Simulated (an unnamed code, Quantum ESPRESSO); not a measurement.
**ZnS (001), zinc blende: biaxial strain and the free axis**

A thin film takes the in-plane lattice of its substrate and is free along the normal. How do the free axis and the stress follow the misfit? The strained cell has c along the film normal; unstrained it is a = 3.7877 Å, b = 3.7877 Å, c = 5.3566 Å, α = 90.00°, β = 90.00°, γ = 90.00°, with 4 atoms.

Calculated with the unnamed code, PBEsol, PAW files of the set soft_1, cutoff 600 eV, Fermi–Dirac smearing 0.02 eV, k-mesh 7×7×5, no spin polarisation, no spin-orbit coupling.

Relaxed positions at 0 %:

```
atom       x       y       z
  Zn  0.0000  0.0000  0.0000
  Zn  0.5000  0.5000  0.5000
   S  0.5000  0.0000  0.7500
   S  0.0000  0.5000  0.2500
```

| ε∥ (%) | a (Å) | c (Å) | ε⊥ (%) | σ (GPa, tension positive) |
| --- | --- | --- | --- | --- |
| −3 | 3.6741 | 5.5469 | 3.553 | −3.08 |
| −2 | 3.7119 | 5.4838 | 2.374 | −2.00 |
| −1 | 3.7498 | 5.4205 | 1.193 | −0.97 |
| 0 | 3.7877 | 5.3566 | 0.000 | 0.00 |
| 2 | 3.8634 | 5.2239 | −2.478 | 1.75 |
| 3 | 3.9013 | 5.1557 | −3.751 | 2.55 |

**Question.** A film of this kind shows the reflection with d = c/4 at 2θ = 71.236° (Cu Kα1, λ = 1.5406 Å). What are its in-plane strain and stress?

Least squares with y = y0 + y1 ε + y2 ε² (ε in %) gives ε⊥ = −0.008 + (−1.2158) ε + (−0.0103) ε² and σ = 0.00 + (0.938) ε + (−0.029) ε² GPa. The linear terms put the ratio of free to applied strain at −1.216 and the biaxial modulus at 94 GPa.

Bragg's law gives c = 4λ/(2 sin θ) = 5.2907 Å, so ε⊥ = −1.230 %. Solving the quadratic for the root near zero gives ε∥ = 1.00 % and σ = 0.90 GPa. The run was made at +1 % and its stress is 0.90 GPa.

For a cubic crystal strained in (001), ε⊥/ε∥ = −R with R = 2C12/C11, the modulus is C11 + C12 − 2C12²/C11 = C11(1 + R/2 − R²/2), so C11 = 108 GPa and C12 = 66 GPa.

The negative ε² term means that the crystal stiffens in compression and softens in tension.

The same fit over all rows at other levels or in other programs gives the strain ratio = −1.210 with PBEsol (Quantum ESPRESSO, GBRV).

Wall times in the study that this comes from, which may hold more runs than are used here (PBEsol, ZnS), on shared hosts:

| program | run | atoms | k-mesh | cutoff | hardware | runs | wall time |
| --- | --- | --- | --- | --- | --- | --- | --- |
| unnamed code | cell relaxation | 2 | 9×9×9 | 600 eV | 4 threads of Arm Neoverse V1 | 1 | 5 s |
| unnamed code | cell relaxation and bands | 4 | 7×7×5 | 600 eV | 4 threads of Arm Neoverse V1 | 7 | 13 to 18 s each |

[Logs are printed without paths, hosts, clocks, repeated set-up lines and the standing remarks that a program may print on its own settings, such as how far it seeks lower states.]

[This study's Quantum ESPRESSO runs used version 7.5.]
